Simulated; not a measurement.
# λ, α²F and ρ(T) of NiPt in the L11 ordering, part 3 of 5

How good a conductor is NiPt in the L11 ordering when only phonons scatter, and how much computing does the answer need?

DFT LDA, scalar-relativistic, plane waves, PAW.

So far. Step 2 (Relaxing cell and atoms): The largest force is now zero by symmetry and the largest stress component 0.016 GPa. Step 3 (Tight relaxation): The largest force is now zero by symmetry and the largest stress component 0.0027 GPa, small enough for phonons.

The structure was built from a prototype and need not be the compound's stable phase.

## Step 4: Phonons: q 2×2×2, k 8×8×8

Before any scattering is computed, the phonons show whether the structure is a minimum.

File input.yaml:

```yaml
crystal:
  lattice:
    - [3.6452046946, 1.7648633722, 1.7648633722]
    - [1.7648633722, 3.6452046946, 1.7648633722]
    - [1.7648633722, 1.7648633722, 3.6452046946]
  atoms:
    - { symbol: Ni, position: [0.0, 0.0, 0.0], spin: 0.77 }
    - { symbol: Pt, position: [0.5, 0.5, 0.5], spin: 0.22 }
kpoints:
  mp_grid: { grid: [8, 8, 8] }
hamiltonian:
  xc: lda
scf:
  occupations: { method: gaussian, width: 0.15 }
output:
  eigenvalues: true
  populations: true
magnetization:
  spin_polarized: true
phonons:
  method: dfpt
  qmesh: [2, 2, 2]
  temperatures: { t_max: 1000, t_step: 50 }
  qpath:
    path:
      - [[0.0, 0.0, 0.0], [0.5, 0.5, 0.5], [0.8104396, 0.1895604, 0.5]]
      - [[0.5, -0.1895604, 0.1895604], [0.5, 0.0, 0.0], [0.0, 0.0, 0.0], [0.3447802, -0.3447802, 0.0]]
      - [[0.6552198, 0.0, 0.3447802], [0.5, 0.0, 0.5], [0.0, 0.0, 0.0]]
    npoints: 10
```

Launch:

```
$ dft run input.yaml --threads 4 --pin off --max-ram 8192MiB --backend cpu --events-out ev --progress --plain --runs-dir out
```

Numbers of over 12 decimals in the logs are rounded to 6 here.

Log:

```text
[...]
Crystal: 2 atoms, lattice volume = 25.368 Å³
Basis set: ecut = 420 eV, 523 PW (Γ), exchange–correlation on 60×60×60 points (8 copies of the dense FFT grid, shifted against one another)
Bands: 23, of which v1, the nominal top of the filled ones, is band 18 counted from 1 (17 counted from 0)
Symmetry: 12 space group operations
[...]
k-points: 65 of 512
[...]
Starting moments: Σ|m| = 0.99 μB on 2 of 2 sites
[...]
SCF 1 converged in 14 iterations: F = -18018.418903 eV  dr2 = 5.30e-11
[...]
a single point of the input's cell can leave the moments in the input for a lower state (scf.lower_state_search): this run first made a single point of its cell. This run's own SCFs start from the density of the state that the single point found, with the moments in the input. The single point stayed on the moments in the input.
[...]
Stability of the state it starts from, as read at its close in the collinear treatment: not read negative (Ritz values of 1 − χ₀K, real part plus size of imaginary part, from 0.71 to 1.0, by its mixing steps under the symmetry group of the SCF that read it); its run was given moments
[...]
SCF iter   1: F=—  HF=-18018.418896 eV  |F-HF|=—  |Δ(HF+E_count)|=         —  Δρ=1.20e-6 (↑1.20e-6 ↓3.82e-7)  dr2=1.50e-10  dr2_m=1.29e-10  M=1.007 μB ∫|m|=1.063 μB  β_m=0.65  ethr=1.62e-8  ⟨swp⟩=3.2  Hψ=20409  notcnv=0
eigensolver tolerance schedule: the retry pair's looser diagonalisation over-reported the residual by 38866.84 of it (diagonalisation noise at 0.25 of the residual, at the tolerance the schedule requests for it); recorded, not acted on — ethr = c·dr2/N_el stays at c = 1.0e-1
[...]
SCF iter   2: F=—  HF=-18018.418903 eV  |F-HF|=—  |Δ(HF+E_count)|=   6.90e-6  Δρ=1.31e-6 (↑6.41e-7 ↓1.31e-6)  dr2=5.34e-10  dr2_m=3.00e-11  M=1.007 μB ∫|m|=1.063 μB  β_m=0.30  ethr=1.00e-12  ⟨swp⟩=3.1  Hψ=7525  notcnv=0
[...]
SCF iter   8: F=-18018.418903 eV  HF=-18018.418903 eV  |F-HF|=7.28e-12  |Δ(HF+E_count)|=  3.64e-12  Δρ=3.31e-8 (↑1.25e-8 ↓3.31e-8)  dr2=4.35e-13  dr2_m=7.25e-14  M=1.007 μB ∫|m|=1.063 μB  ethr=1.00e-12  ⟨swp⟩=3.0  Hψ=11069  notcnv=0
SCF 2 converged in 8 iterations: F = -18018.418903 eV  dr2 = 4.35e-13
[...]
SCF iter   7: F=-18018.418903 eV  HF=-18018.418903 eV  |F-HF|=3.64e-12  |Δ(HF+E_count)|=    0.00e0  Δρ=1.27e-7 (↑5.96e-8 ↓1.27e-7)  dr2=5.46e-12  dr2_m=3.63e-13  M=1.007 μB ∫|m|=1.063 μB  ethr=1.00e-12  ⟨swp⟩=2.0  Hψ=5196  notcnv=0
SCF 3 converged in 7 iterations: F = -18018.418903 eV  dr2 = 5.46e-12
phonons: the bands overlap, so this run is a metal and interpolates without the dipole-dipole term. If the crystal is really an insulator or semiconductor, its LO-TO splitting is missing
NSCF: frozen V_eff on 65 k-points
[...]
DFPT response loops at q = (0, 0, 0) (fractional): preconditioner auto → Kerker (q_TF=auto, 2.892 Å⁻¹) (partly filled bands, converged f_vac=0.000); β = 1.00, the filter's whole step (`scf.mixing.beta` (0.30) is not read by the response loops under this deck's `scf.mixing.preconditioner`; to damp them name `kerker` or `kerker_dos`, under which they read `scf.mixing.beta`, and type it under 1.00, their step now; both keys bind the ground state too); Broyden in place of MSR1
[...]
SCF converged after 8 iterations
Magnetization: 1.0068 μB (18.5034 up, 17.4966 down)
Absolute magnetization: 1.0635 μB (∫|ρ↑−ρ↓|, with the PAW one-centre terms)
[...]
Per-site moments (μB) at R_I (Å): [(0.760613, 1.063506), (0.263945, 1.063506)]
Free energy (F): -18018.418903 eV
[...]
Internal energy: -18018.380472 eV  (E = F + TS)
E sigma→0 (E₀):  -18018.399688 eV
Entropy (-TS):   -0.038430 eV (-19.215 meV/atom)
Fermi energy:    21.485094 eV
[...]
--- Band table (eV; the first three rows and the last of 130) ---
  k-point 0 ↑: bands = [... 14 lower, 18.9761, 20.1256, 20.1256, 21.2929, 21.2929, 21.4124, 28.3136, 36.8209, ... 1 higher]
  k-point 1 ↑: bands = [... 14 lower, 19.0817, 19.6234, 19.9793, 20.1952, 21.1280, 23.7318, 28.4586, 37.3500, ... 1 higher]
  k-point 2 ↑: bands = [... 14 lower, 19.1983, 19.2049, 19.9497, 20.4576, 20.7595, 25.7680, 29.4466, 33.2223, ... 1 higher]
  k-point 64 ↓: bands = [... 14 lower, 20.1501, 20.1501, 20.3061, 20.3061, 20.7454, 20.7454, 34.9615, 37.4326, ... 1 higher]
--- Phonons (Γ-DFPT): 2 representative perturbations + reference (Σ response iterations 6) ---
  ASR residual: 4.289e-5 → 0.000e0 eV/Å²; symmetrization residual: 5.759e-6 eV/Å²
  ASR residual per site (eV/Å²): 2.06e-5 4.29e-5
  Γ frequencies (cm⁻¹): 0.00 0.00 0.00 139.40 139.40 268.72
--- Phonons (arbitrary-q DFPT): 4 irreducible q on the 2×2×2 mesh ---
  q = [0.0000, 0.0000, 0.0000] (star 1, of the zone-centre solve; hermiticity 1.87e-6, symmetrization 2.95e-13): -0.00 -0.00 0.00 139.40 139.40 268.72
  q = [0.0000, 0.0000, -0.5000] (star 3, 4 solved perturbations in 820 linear systems a pass and spin channel, the states on 260 of 512 k-point pairs; hermiticity 7.14e-7, symmetrization 1.73e-13): 114.23 137.06 149.30 168.65 220.97 238.28
[...]
q = [-0.5000, -0.5000, -0.5000] (star 1, 2 solved perturbations on 150 of 512 k-point pairs; hermiticity 8.44e-13, symmetrization 6.42e-13): 61.27 61.27 123.45 123.45 137.11 251.30
  sum rule: each row above includes the acoustic sum rule's correction from the zone centre's row sums; it moved no ω² by more than (0.40 cm⁻¹)²
  mesh force constants: q→R imaginary residual 1.29e-17; ASR residual 4.289e-5 → 0.000e0 eV/Å²; symmetrization residual 1.066e-14 eV/Å²
  interpolated dispersion: 73 rows × 6 modes
  density of states and harmonic sums: on the 28×28×28 q-mesh, interpolated from the force constants of a 2×2×2 supercell (no non-analytic term)
  largest difference from the sums on the solved wave vectors: F 6.87e-2 eV, S 1.01e-4 and C_V 3.23e-5 eV/K
  zero-point energy: 0.059324 eV/cell   skipped modes (ω ≤ 0): 3   left out of the sums: 2.28e-5 of the cell's modes: C_V's classical limit lies that fraction below 3 k_B per atom; for a crystal, a wire or a layer, F and S can be off by more, and a phonons.interpolated_qmesh denser along its periods is the remedy for the sampling
--- Löwdin populations: 2 sites ---
  site symbol       q [e]    m [muB]
     0     Ni     17.6717     0.7384
     1     Pt     17.9509     0.2957
  spilling = 0.010482 (of n_electrons = 36.000000)
```

The job ended after 98 s (4 threads of Arm Neoverse V2, shared host; peak memory 1.2 GiB; 6.3 min of CPU time).

This step gave:

```yaml
magnetization: 1.007 μB
absolute_magnetization: 1.063 μB
site_moments: 0.7606, 0.2639 μB
zero_point_energy: 0.05932 eV/cell
share_of_imaginary_modes_in_the_plain_interpolation_between_solved_wavevectors: 0
highest_frequency_solved_or_plainly_interpolated: 268.7 cm⁻¹
debye_temperature_second_moment: 315 K
```

Solved on the 2×2×2 mesh alone; all other wavevectors are interpolated. The phonon branches at the labelled points (cm⁻¹):

| point | branch 1 | branch 2 | branch 3 | branch 4 | branch 5 | branch 6 |
| --- | --- | --- | --- | --- | --- | --- |
| Γ | 0 | 0 | 0 | 139 | 139 | 269 |
| halfway | 40 | 40 | 93 | 133 | 133 | 262 |
| T | 61 | 61 | 123 | 123 | 137 | 251 |
| halfway | 90 | 119 | 131 | 163 | 179 | 254 |
| H2 | 85 | 155 | 175 | 188 | 198 | 254 |
| jump to H0 | 85 | 155 | 175 | 188 | 198 | 254 |
| halfway | 99 | 153 | 166 | 172 | 213 | 243 |
| L | 114 | 137 | 149 | 169 | 221 | 238 |
| halfway | 77 | 93 | 135 | 147 | 174 | 255 |
| Γ | 0 | 0 | 0 | 139 | 139 | 269 |
| halfway | 70 | 114 | 150 | 157 | 181 | 253 |
| S0 | 86 | 156 | 174 | 193 | 196 | 253 |
| jump to S2 | 86 | 156 | 174 | 193 | 196 | 253 |
| halfway | 77 | 130 | 177 | 181 | 206 | 263 |
| F | 73 | 111 | 169 | 183 | 210 | 267 |
| halfway | 67 | 79 | 153 | 159 | 161 | 258 |
| Γ | 0 | 0 | 0 | 139 | 139 | 269 |

The phonon branches as a text plot (rows in cm⁻¹; labels by their first letter):

```
    263 |***                       ********         *************
    252 |   **************       **        *********
    241 |                 *******
    230 |
    218 |                  ****
    207 |                **    *              ****  ******
    196 |            ****       *            *    **      *
    185 |           *****        *          *    * ******  *
    174 |         ***  *******    *           *** ** *** **
    162 |        * *  *  * *  ***  *       *******      *****
    151 |       * *   *** ********* *    **** **  **        ***
    140 |**  *** *  **      ***   ********          *         ***
    129 |  ******  **          *           * *               *
    118 |   *  ** **         ** *  *        *        **
    106 |        **        **  * *        *            ***    *
     95 |  *             **     * * *      *              **
     84 |       *********        *           ********       *
     73 |      **                 **     ** *        *******   *
     62 | *  ***                   ***     *                **
     50 |   *                       *    **                   *
     39 |  *                         *  *                      **
     28 | *                          ** **                     *
     17 |*                            * *                       *
      6 |*                             *
         Γ    T       H|H    L         Γ         S|S   F        Γ
```

Lowest modes at the softest wavevector of the mesh. The modes at q = (0.500, 0.500, 0.500) (shares of kinetic energy by element, %):

| mode | frequency (cm⁻¹) | Ni % | Pt % |
| --- | --- | --- | --- |
| 1 | 61.3 | 0 | 100 |
| 2 | 61.3 | 0 | 100 |
| 3 | 123.4 | 100 | 0 |
| 4 | 123.4 | 100 | 0 |
| 5 | 137.1 | 0 | 100 |
| 6 | 251.3 | 100 | 0 |

Displacements in mode 2 (61.3 cm⁻¹), the largest set to 1, in the home cell (x, y, z of the real part, then of the imaginary part):
```
Ni1  0.00  0.00  0.00  0.00  0.00  0.00
Pt2 -1.00  0.34  0.66  0.00  0.02 -0.02
```

Displacements in mode 3 (123.4 cm⁻¹), the largest set to 1, in the home cell:
```
Ni1 -0.50 -0.50  1.00
Pt2  0.00  0.00  0.00
```

Among the solved wavevectors the lowest mode, translations apart, is 61.3 cm⁻¹, so these are real on this k mesh.

(Continued in part 4 of 5.)

[Logs are printed without paths, hosts, clocks, repeated set-up lines and the standing remarks that a program may print on its own settings, such as how far it seeks lower states.]

[Hosts, paths, dates, database ids (printed as entryN), source tags and the programs' standing remarks are cut or masked in the printed files.]
